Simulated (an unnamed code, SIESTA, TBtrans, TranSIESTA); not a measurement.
# Green-function transport: two Al(111) faces with their outer planes 3.9 Å apart, part 2 of 4

Which level of theory is enough for the transmission of two Al(111) faces with their outer planes 3.9 Å apart? The current runs along the third cell vector; the first and last atoms are layers of the leads.

SIESTA 5.4.2, TranSIESTA 5.4.2, TBtrans 5.4.2 and the unnamed code; PBE, numerical atomic orbitals (DZP), PseudoDojo norm-conserving files converted to PSML; other levels are named step by step (the session's first sound run).

So far. Step 2 (Bulk run of the lead): SIESTA lists orbital radii in bohr. The longest on the lead's atoms, 7.97 bohr, is 4.22 Å, so two such orbitals overlap up to 8.43 Å; the nearest atoms of layers two apart are 9.47 Å apart. The projectors of the pseudopotentials let the Hamiltonian reach a little farther than the overlap. Step 3 (The junction at zero bias, case PBE, DZP): The open region is not held to a fixed charge; it ends 3.3e-4 electron under neutrality, which is small.

**4. T(E) at 0 V, case PBE, DZP**

This step: PBE, numerical atomic orbitals (DZP), PseudoDojo norm-conserving files converted to PSML; open system by non-equilibrium Green functions (TBtrans 5.4.2).

With the Hamiltonian fixed, the transmission follows on an energy grid along the real axis; no further self-consistency is needed.

File TBT.fdf:

```
TS.Voltage 0 eV
%block TBT.k
  18 0 0 0.0
  0 18 0 0.0
  0 0 1 0.0
%endblock TBT.k
%block TBT.Contour.line
  from -1.02 eV to 1.02 eV
  delta 0.04 eV
  method mid-rule
%endblock TBT.Contour.line
TBT.T.Bulk true
TBT.DOS.Gf true
TBT.T.Eig 0
TBT.Elecs.Eta 0.0001 eV
%include DEV.fdf
```

On the command line:

```bash
$ OMP_NUM_THREADS=1 mpirun -n 4 tbtrans TBT.fdf > dzp.tbt0.out
```

Numbers of over 12 decimals in the logs are rounded to 6 here.

Log:

```text
[set-up: chosen lines alone; mixer, timer, moment and ruler lines and repeats of a warning are left out throughout]
                           *  WELCOME TO TBtrans  *
reinit: Reading from file TBT.fdf
reinit: System Label: DEV
tbt: Number of transport k-points = 164
tbt: Electronic temperature (reference)             =  300.0000 K
tbt: No applied bias
tbt:           >> Electrodes <<
tbt: >> Left
tbt:   Chemical shift                               =    0.000000 eV
tbt:   Electronic temperature                       =  300.000000 K
tbt:   Electrode self-energy imaginary Eta          =  0.1000E-03 eV
tbt: >> Right
tbt:   Chemical shift                               =    0.000000 eV
tbt:   Electronic temperature                       =  300.000000 K
tbt:   Electrode self-energy imaginary Eta          =  0.1000E-03 eV
ts:              >> TBtrans contour <<
 Left principal cell is extending out with 384 elements:
    Atom 3 connects with atom 1
    Orbital 37 connects with orbital 11
    Hamiltonian value: |H(37,6368)|@R=2 =  0.108E-06 eV
    Overlap          :  S(37,6368)|@R=2 =   0.00
 Right principal cell is extending out with 384 elements:
    Atom 1 connects with atom 3
    Orbital 11 connects with orbital 37
    Hamiltonian value: |H(11,9826)|@R=-2 =  0.108E-06 eV
    Overlap          :  S(11,9826)|@R=-2 =   0.00
Region (6): [A]-device
  [ 4 -- 9 ]
  [ 1 -- 3 ]
  [ 4 -- 6 ]
  [ 10 -- 12 ]
  [ 7 -- 9 ]
Region (3): [TRI] device region
tbt: Estimated file size of DEV.TBT.nc: 5.083 MB
[...]
Currents (ensure entire Fermi function window):
Left -> Right, V [V] / I [A]:  0.00000     V /  0.00000     A
Left -> Right, V [V] / P [W]:  0.00000     V /  0.00000     W
```

Hardware: 4 MPI ranks of Arm Neoverse V1, shared host.

Numbers from this step:

| Property | Result |
| --- | --- |
| transmission at the Fermi level | 0.3805 |
| open channels of the lead | 1.299 |
| conductance | 0.3810 G₀ |
| conductance per area | 4.18e14 S/m² |

One spin. The transmission by energy, zero at the Fermi level:

| energy (eV) | transmission |
| --- | --- |
| -1.000 | 0.327 |
| -0.960 | 0.340 |
| -0.880 | 0.348 |
| -0.840 | 0.351 |
| -0.800 | 0.357 |
| -0.720 | 0.387 |
| -0.680 | 0.382 |
| -0.640 | 0.370 |
| -0.560 | 0.397 |
| -0.520 | 0.421 |
| -0.440 | 0.365 |
| -0.400 | 0.356 |
| -0.360 | 0.353 |
| -0.280 | 0.346 |
| -0.240 | 0.353 |
| -0.200 | 0.369 |
| -0.120 | 0.380 |
| -0.080 | 0.377 |
| -0.040 | 0.380 |
| 0.000 | 0.380 |
| 0.040 | 0.383 |
| 0.080 | 0.382 |
| 0.120 | 0.392 |
| 0.200 | 0.406 |
| 0.240 | 0.413 |
| 0.280 | 0.420 |
| 0.360 | 0.432 |
| 0.400 | 0.437 |
| 0.440 | 0.448 |
| 0.520 | 0.458 |
| 0.560 | 0.462 |
| 0.640 | 0.468 |
| 0.680 | 0.478 |
| 0.720 | 0.460 |
| 0.800 | 0.474 |
| 0.840 | 0.490 |
| 0.880 | 0.487 |
| 0.960 | 0.490 |
| 1.000 | 0.506 |

At the mean Fermi level; k in fractions of b1, b2. Transmission by k, the first 40 of 164 rows:

| k1 | k2 | weight | t |
| --- | --- | --- | --- |
| -0.4444 | 4.82e-17 | 0.006173 | 0.06891 |
| -0.3889 | 3.70e-17 | 0.006173 | 0.2904 |
| -0.3333 | 2.58e-17 | 0.006173 | 0.5272 |
| -0.2778 | 1.46e-17 | 0.006173 | 0.4993 |
| -0.2222 | 2.41e-17 | 0.006173 | 0.5526 |
| -0.1667 | 1.29e-17 | 0.006173 | 0.6006 |
| -0.1111 | 1.21e-17 | 0.006173 | 0.6343 |
| -0.05556 | 6.03e-18 | 0.006173 | 0.65 |
| 0 | 0 | 0.003086 | 0.6507 |
| 0.5 | -5.34e-17 | 0.003086 | 0.2879 |
| -0.4444 | 0.05556 | 0.006173 | 0.2823 |
| -0.3889 | 0.05556 | 0.006173 | 0.2024 |
| -0.3333 | 0.05556 | 0.006173 | 0.314 |
| -0.2778 | 0.05556 | 0.006173 | 0.5125 |
| -0.2222 | 0.05556 | 0.006173 | 0.519 |
| -0.1667 | 0.05556 | 0.006173 | 0.5721 |
| -0.1111 | 0.05556 | 0.006173 | 0.614 |
| -0.05556 | 0.05556 | 0.006173 | 0.6404 |
| 0 | 0.05556 | 0.006173 | 0.65 |
| 0.05556 | 0.05556 | 0.006173 | 0.65 |
| 0.1111 | 0.05556 | 0.006173 | 0.6404 |
| 0.1667 | 0.05556 | 0.006173 | 0.614 |
| 0.2222 | 0.05556 | 0.006173 | 0.5721 |
| 0.2778 | 0.05556 | 0.006173 | 0.519 |
| 0.3333 | 0.05556 | 0.006173 | 0.5125 |
| 0.3889 | 0.05556 | 0.006173 | 0.314 |
| 0.4444 | 0.05556 | 0.006173 | 0.2024 |
| 0.5 | 0.05556 | 0.006173 | 0.2823 |
| -0.4444 | 0.1111 | 0.006173 | 0.2691 |
| -0.3889 | 0.1111 | 0.006173 | 0.0749 |
| -0.3333 | 0.1111 | 0.006173 | 0.2597 |
| -0.2778 | 0.1111 | 0.006173 | 0.5876 |
| -0.2222 | 0.1111 | 0.006173 | 0.4744 |
| -0.1667 | 0.1111 | 0.006173 | 0.5291 |
| -0.1111 | 0.1111 | 0.006173 | 0.578 |
| -0.05556 | 0.1111 | 0.006173 | 0.614 |
| 0 | 0.1111 | 0.006173 | 0.6343 |
| 0.05556 | 0.1111 | 0.006173 | 0.6404 |
| 0.1111 | 0.1111 | 0.006173 | 0.6343 |
| 0.1667 | 0.1111 | 0.006173 | 0.614 |

Mulliken DOS an atom, one spin over height of the atomic layer and energy from the Fermi level.

Ten even steps from '_' (0.138 states/eV) to '@' (0.418 states/eV), each cell a mean:
```
----====----
----====----
..::----::..
**##@@@@##**
....::::....
::::====::::
..::----::..
....::::....
....::::....
....::::....
..::::::::..
..::::::::..
::--====--::
..::::::::..
..::::::::..
::::::::::::
::::====::::
..::----::..
....----....
__..::::..__
__..::::..__
__..::::..__
```
Columns: height of the atomic layer (Å) from 8.16 to 21.4 (not evenly spaced); rows upwards: energy from the Fermi level (eV) from -1 to 1.

One spin. Table of open channels of the lead by energy, zero at the Fermi level:

| energy (eV) | open channels of the lead |
| --- | --- |
| -1.000 | 1.24 |
| -0.920 | 1.21 |
| -0.800 | 1.24 |
| -0.720 | 1.28 |
| -0.600 | 1.24 |
| -0.520 | 1.24 |
| -0.440 | 1.28 |
| -0.320 | 1.28 |
| -0.240 | 1.28 |
| -0.160 | 1.34 |
| -0.040 | 1.37 |
| 0.000 | 1.30 |
| 0.040 | 1.30 |
| 0.160 | 1.41 |
| 0.240 | 1.43 |
| 0.320 | 1.43 |
| 0.440 | 1.48 |
| 0.520 | 1.48 |
| 0.600 | 1.48 |
| 0.720 | 1.45 |
| 0.800 | 1.48 |
| 0.920 | 1.60 |
| 1.000 | 1.54 |

One spin; device region. Density of states, device against energy, zero at the Fermi level; read off at these points:

energy (eV), density of states, device (states/eV) and a bar from the least value:
```
   -1.000       1.03 
   -0.920       1.04 
   -0.800       1.06 
   -0.720       1.19 ##
   -0.600       1.22 ##
   -0.560       1.43 #####
   -0.520       1.35 ####
   -0.440       1.24 ###
   -0.320       1.27 ###
   -0.240       1.11 #
   -0.160       1.14 #
   -0.120       1.80 ##########
   -0.040       1.20 ##
    0.000       1.16 ##
    0.040       1.14 #
    0.160       1.13 #
    0.240       1.14 #
    0.320       1.15 #
    0.440       1.18 ##
    0.480       1.70 ########
    0.520       1.18 ##
    0.600       1.19 ##
    0.680       3.44 ##############################
    0.720       1.19 ##
    0.800       1.24 ###
    0.840       1.48 ######
    0.920       1.42 #####
    1.000       1.45 #####
```

The conductance is 0.381 G0. By hand: With G0 = 2e²/h = 77.48 µS, G = 0.381 × 77.48 µS = 29.5 µS, a resistance of 33.9 kΩ a cell. Per area that is a resistance of 0.00239 Ω µm², or 1.71 fΩ m² once the contact resistance of the lead's 1.330 channels (thermal mean) is taken off.

**5. The same cell by plane waves**

This step: PBE, plane waves with PAW; transmission by layers (unnamed code).

Plane waves have no basis tied to the atoms, so this run checks the orbital bases from outside. It uses PAW potentials and a periodic cell whose end atoms stand for the leads. Level: PBE, plane waves with PAW; transmission by layers.

File input.yaml:

```yaml
crystal:
  lattice:
    - [2.856711396, 0.0, 0.0]
    - [1.428355698, 2.4739846402, 0.0]
    - [0.0, 0.0, 29.5574459628]
  atoms:
    - { symbol: Al, position: [0.0, 0.0, 0.0394569796] }
    - { symbol: Al, position: [0.333333333, 0.333333333, 0.1183709389] }
    - { symbol: Al, position: [0.666666667, 0.666666667, 0.1972848982] }
    - { symbol: Al, position: [0.0, 0.0, 0.2761988575] }
    - { symbol: Al, position: [0.333333333, 0.333333333, 0.3551128168] }
    - { symbol: Al, position: [0.666666667, 0.666666667, 0.4340267761] }
    - { symbol: Al, position: [0.0, 0.0, 0.5659732239] }
    - { symbol: Al, position: [0.333333333, 0.333333333, 0.6448871832] }
    - { symbol: Al, position: [0.666666667, 0.666666667, 0.7238011425] }
    - { symbol: Al, position: [0.0, 0.0, 0.8027151018] }
    - { symbol: Al, position: [0.333333333, 0.333333333, 0.8816290611] }
    - { symbol: Al, position: [0.666666667, 0.666666667, 0.9605430204] }
kpoints:
  mp_grid: { grid: [10, 10, 1] }
hamiltonian:
  xc: pbe
scf:
  occupations: { method: fermi_dirac, width: 0.05 }
output:
  transmission: { leads: [[0, 3]], e_range: [-1.0, 1.0], de: 0.04, kmesh: [18, 18] }
  write_potential: true
  write_density: true
  volumetric_format: npy
```

On the command line:

```bash
$ dft run input.yaml --threads 4 --pin off --max-ram 7168MiB --backend cpu --events-out ev --progress --plain --runs-dir out
```

Log:

```text
Engine: dft, aarch64-unknown-linux-gnu
Pseudopotentials: kind: paw
Pseudopotential: Al, paw, valence charge 3, recommended cutoff 420 eV (normal), Al.paw
Functional definition: PBE
  parameter kappa = 0.804
  parameter beta = 0.066725
  exchange = pbe_x(kappa = kappa, mu = beta*pi^2/3)
  correlation = pbe_c(beta = beta)
Crystal: 12 atoms, lattice volume = 208.896 Å³
Basis set: ecut = 420 eV, 4083 PW (Γ)
Bands: 30, of which v1, the nominal top of the filled ones, is band 18 counted from 1 (17 counted from 0)
Symmetry: 12 space group operations
Space group: P-3m1 (ITA 164), of the structure as read, at distance tolerance 5.9e-5 Å
k-points: 14 of 100
Non-local potential: Al, projectors of the file, l = 0: 2, l = 1: 2, l = 2: 1
PAW form: soft (Blöchl's): semilocal exchange-correlation on the pseudo side does not see the compensation charge
PAW one-centre angular grid: Al, 110 points (default); XC on 64 Gauss nodes
Initial density: superposition of atomic densities (neutral atoms: chi_scale 0, normalization atom), corrected by the library's trained network
Initial wavefunctions: pseudopotential atomic-orbital guess
Functional: x = pbe(κ = 0.804, μ = 0.219515), c = pbe(β = 0.066725)
SCF iter   1: F=—  HF=-6449.418061 eV  |F-HF|=—  |Δ(HF+E_count)|=         —  Δρ=1.53e-3  dr2=2.27e-1  ethr=1.77e-3  ⟨swp⟩=7.4  Hψ=2260  notcnv=0  defer=11
preconditioner: auto → Kerker (q_TF=auto, 2.035 Å⁻¹)  [metal: Δε(μ)=0.020 eV  Ē_g=7.200 eV  σ=0.050 eV  W_gap=0.10  n_scr=18 (ndim 8)  ℏωp=15.4 eV  f_vac=0.000  D(μ)=7.30/eV (n_scr^D=22)]
SCF iter   2: F=—  HF=-6449.414673 eV  |F-HF|=—  |Δ(HF+E_count)|=   3.39e-3  Δρ=8.75e-4  dr2=6.51e-2  ethr=6.30e-4  ⟨swp⟩=1.1  Hψ=536  notcnv=0  defer=16
SCF iter   3: F=—  HF=-6449.412791 eV  |F-HF|=—  |Δ(HF+E_count)|=   1.88e-3  Δρ=1.52e-4  dr2=2.71e-4  ethr=1.81e-4  ⟨swp⟩=1.0  Hψ=367  notcnv=0  defer=22
SCF iter   4: F=—  HF=-6449.412777 eV  |F-HF|=—  |Δ(HF+E_count)|=   1.46e-5  Δρ=5.33e-5  dr2=4.91e-5  ethr=7.53e-7  ⟨swp⟩=2.1  Hψ=518  notcnv=0  defer=22
SCF iter   5: F=—  HF=-6449.412766 eV  |F-HF|=—  |Δ(HF+E_count)|=   1.04e-5  Δρ=1.68e-5  dr2=3.96e-6  ethr=1.36e-7  ⟨swp⟩=1.2  Hψ=406  notcnv=0  defer=22
SCF iter   6: F=—  HF=-6449.412767 eV  |F-HF|=—  |Δ(HF+E_count)|=   2.86e-7  Δρ=4.83e-6  dr2=1.57e-7  ethr=1.10e-8  ⟨swp⟩=2.3  Hψ=493  notcnv=0  defer=22
SCF iter   7: F=-6449.412767 eV  HF=-6449.412767 eV  |F-HF|=7.20e-9  |Δ(HF+E_count)|=   2.24e-8  Δρ=8.57e-7  dr2=1.05e-8  ethr=2.78e-10  ⟨swp⟩=9.9  Hψ=1655  notcnv=0
SCF 1 converged in 7 iterations: F = -6449.412767 eV  dr2 = 1.05e-8
  greatest PAW one-centre occupation: 0.462 electrons in one spin orbital (limit 2), on the Al atom at site 6 (counted from 0), in its partial waves of l = 0
transmission: 144 of 1369 steps passed
transmission: 276 of 1369 steps passed
[...]
transmission: 1369 of 1369 steps passed
SCF converged after 7 iterations
Free energy (F): -6449.412767 eV
Harris-Foulkes:  -6449.412767 eV  (|F-HF|=7.20e-9)
Internal energy: -6449.356905 eV  (E = F + TS)
E sigma→0 (E₀):  -6449.384836 eV
Entropy (-TS):   -0.055861 eV (-4.655 meV/atom)
Fermi energy:    7.440483 eV
--- Per-component energies (eV) ---
  E_band       = 107.827247
  E_kinetic    = 269.679787
  E_local      = -117.731290  (includes V_loc(G=0)·N_el)
  E_nonlocal   = 124.035708
  E_hartree    = 110.230170
  E_xc         = -474.810397
  E_vxc        = -344.845990  (∫ρ·V_xc dr)
  E_paw        = -5607.848731  (= ΣΔE_a)
  E_vpaw       = -43.769461  (= ΣTr[D̂ρ^β])
  E_aug_tail   = -0.000027  (compensation charges beyond the density's cutoff)
  E_ewald      = -752.912125
  E_smearing   = -0.055861  (= −TS)
  E_closure    = 0.000000  (closes the sum)
  Σ components = -6449.412767   (vs F -6449.412767, Δ=0.00e0)
--- Band table (eV; the first three rows and the last of 14) ---
  k-point 0: bands = [... 14 lower, 5.1954, 7.0333, 7.5370, 9.7501, 10.1169, 12.7014, 12.9413, 15.8274, ... 8 higher]
  k-point 1: bands = [... 14 lower, 5.4215, 7.2512, 7.7552, 9.9525, 10.3184, 12.8540, 13.0962, 14.8298, ... 8 higher]
  k-point 2: bands = [... 14 lower, 6.0896, 7.8796, 8.3775, 10.2946, 10.7801, 11.2733, 11.3651, 11.5930, ... 8 higher]
  k-point 13: bands = [... 14 lower, 5.4606, 5.5651, 5.6729, 5.8387, 5.8519, 6.0751, 6.2948, 6.6490, ... 8 higher]
--- Transmission ---
  basis      : 61 plane waves across, 37 finite elements along
  points     : 37, standing for a mesh of 18 x 18
  energies   : 51 from -1.000000 to 1.000000 eV about the Fermi level, 0.040000 eV apart; the leads are filled to 0.000000 eV, and channels, transmission and decay are at 0.000000 eV
  crystal 0  : Al3, at the sites [0, 3], period 6.9975 Å, over 27.99 Å; its Hamiltonian steps by up to 639.1 meV: too much for a lead, lay more layers or, if its atoms are ordered, name the step of that order
    offset         : up to 0.0000 Å between an atom of the period and one for which it stands
    channels       : 1.299383e0 a spin
    conductance    : none, the energies end too early or step too widely for 300 K: set another output.transmission.e_range or a lower de, or, where they end at an eighth of basis.ecutwfc, a higher one
    slowest decay  : 0.0864 /Å at (-0.3333, 0.3333)
  junction   : crystal 0 to crystal 0, 0.70 to 23.26 Å
    transmission   : 3.828136e-1 a spin
    conductance    : none, the energies end too early or step too widely for 300 K: set another output.transmission.e_range or a lower de, or, where they end at an eighth of basis.ecutwfc, a higher one
```

Elapsed: 24 s, on 4 threads; peak memory 0.49 GiB.

Reading the cycles: dr2 is the Hartree energy of the density residual (eV), the measure of convergence; HF is the Harris–Foulkes estimate of the energy, which meets the free energy F at convergence.

Numbers from this step:

| Quantity | Value |
| --- | --- |
| free energy | -6449.4128 eV |
| transmission at the Fermi level | 0.3828 |

One spin. Transmission against energy, zero at the Fermi level:

| energy (eV) | transmission |
| --- | --- |
| -1.000 | 0.336 |
| -0.960 | 0.349 |
| -0.880 | 0.353 |
| -0.840 | 0.355 |
| -0.800 | 0.362 |
| -0.720 | 0.392 |
| -0.680 | 0.371 |
| -0.640 | 0.375 |
| -0.560 | 0.412 |
| -0.520 | 0.431 |
| -0.440 | 0.364 |
| -0.400 | 0.359 |
| -0.360 | 0.360 |
| -0.280 | 0.358 |
| -0.240 | 0.361 |
| -0.200 | 0.368 |
| -0.120 | 0.377 |
| -0.080 | 0.382 |
| -0.040 | 0.385 |
| 0.000 | 0.383 |
| 0.040 | 0.384 |
| 0.080 | 0.392 |
| 0.120 | 0.398 |
| 0.200 | 0.412 |
| 0.240 | 0.421 |
| 0.280 | 0.429 |
| 0.360 | 0.441 |
| 0.400 | 0.448 |
| 0.440 | 0.455 |
| 0.520 | 0.465 |
| 0.560 | 0.468 |
| 0.640 | 0.479 |
| 0.680 | 0.466 |
| 0.720 | 0.464 |
| 0.800 | 0.482 |
| 0.840 | 0.487 |
| 0.880 | 0.489 |
| 0.960 | 0.502 |
| 1.000 | 0.521 |

One spin. Open channels of the lead against energy, zero at the Fermi level:

energy (eV), open channels of the lead and a bar from the least value:
```
   -1.000       1.24 ###
   -0.920       1.21 
   -0.880       1.21 
   -0.800       1.28 ######
   -0.720       1.28 ######
   -0.640       1.24 ###
   -0.600       1.24 ###
   -0.520       1.26 ####
   -0.440       1.28 ######
   -0.360       1.28 ######
   -0.320       1.35 ###########
   -0.240       1.32 #########
   -0.160       1.34 ##########
   -0.120       1.37 #############
   -0.040       1.37 #############
    0.000       1.30 #######
    0.040       1.34 ##########
    0.120       1.43 #################
    0.160       1.43 #################
    0.240       1.43 #################
    0.320       1.45 ###################
    0.360       1.48 #####################
    0.440       1.48 #####################
    0.520       1.48 #####################
    0.600       1.48 #####################
    0.640       1.48 #####################
    0.720       1.45 ###################
    0.800       1.52 ########################
    0.880       1.56 ###########################
    0.920       1.60 ##############################
    1.000       1.54 ##########################
```

The transmission at the Fermi level is 0.383.

The transmission at the Fermi level comes to 0.383.

(Part 2 of 4 ends here.)

[Logs are printed without paths, hosts, clocks, repeated set-up lines and the standing remarks that a program may print on its own settings, such as how far it seeks lower states.]

[Hosts, paths, dates, database ids (printed as entryN), source tags and the programs' standing remarks are cut or masked in the printed files.]

[The hand estimate by Mott's formula is printed only where it lies within 25 % of the full integral.]
